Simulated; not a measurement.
# Calculated records

### Li3SeF (model cell, started as antiperovskite): phonons and vibrational spectra

It takes space group Pm-3m (No. 221, cubic). The conventional cell has a = 3.996 Å, b = 3.996 Å, c = 3.996 Å, α = 90.00°, β = 90.00°, γ = 90.00°. Se has 12 Li at 2.83 Å nearest. F has 6 Li at 2.00 Å nearest. Nearest to Li lie 2 F at 2.00 Å and 4 Se at 2.83 Å and 8 Li at 2.83 Å. Farther neighbours and most contacts between anions are not listed.

| Property | Result |
| --- | --- |
| method | DFT PBE, scalar-relativistic, plane waves, PAW; PAW set soft_1 |
| program | unnamed code |
| settings of one run | cutoff 420 eV, 12×12×12 k-mesh, 4×4×4 q-mesh, fixed occupations, PAW set soft 1 |
| cost | 7 runs, 16 min in all on 8 threads of Arm Neoverse V1, shared host (the runs of this entry) |
| notes | The structure was built from a prototype and need not be the compound’s stable phase. The starting cell was built on a prototype and not taken from a measurement, so the phase need not exist. With the macroscopic field of the longitudinal modes the top of the zone-centre spectrum lies at 452 cm⁻¹, against 398 cm⁻¹ without it. These are harmonic frequencies at zero temperature: anharmonic shifts, linewidths and thermal expansion are left out. |
| space group after relaxation (within 0.01 Å) | Pm-3m |
| volume per atom | 12.8 Å³ |
| gap on the k-mesh | 3.75 eV |
| highest optical mode at the zone centre (no LO-TO term) | 398 cm⁻¹ |
| top of the zone-centre spectrum with the field | 452 cm⁻¹ |
| lowest optical zone-centre mode | 149 cm⁻¹ |
| mean high-frequency dielectric constant | 4.24 |
| mean static dielectric constant | 22.2 |
| largest Born charge (third of the trace) | -2.00 e |
| lowest mode on the q mesh (acoustic modes at Γ apart) | 37.9 cm⁻¹ |
| highest frequency on the path or at a solved wavevector | 574 cm⁻¹ |
| zero-point energy per atom | 44.6 meV |
| heat capacity at 300 K | 22.0 J/(mol atoms K) |
| vibrational entropy at 300 K | 26.5 J/(mol atoms K) |
| Debye temperature (second moment) | 499 K |
| imaginary modes on the 4×4×4 q mesh | none |

The structure is a minimum as far as tested: no mode is imaginary at the 10 irreducible wavevectors of the 4×4×4 mesh, and the softest away from the acoustic zeros lies at 38 cm⁻¹. Without the field, the optical modes at Γ span 149 to 398 cm⁻¹.

[Hosts, paths, dates, database ids (printed as entryN), source tags and the programs' standing remarks are cut or masked in the printed files.]
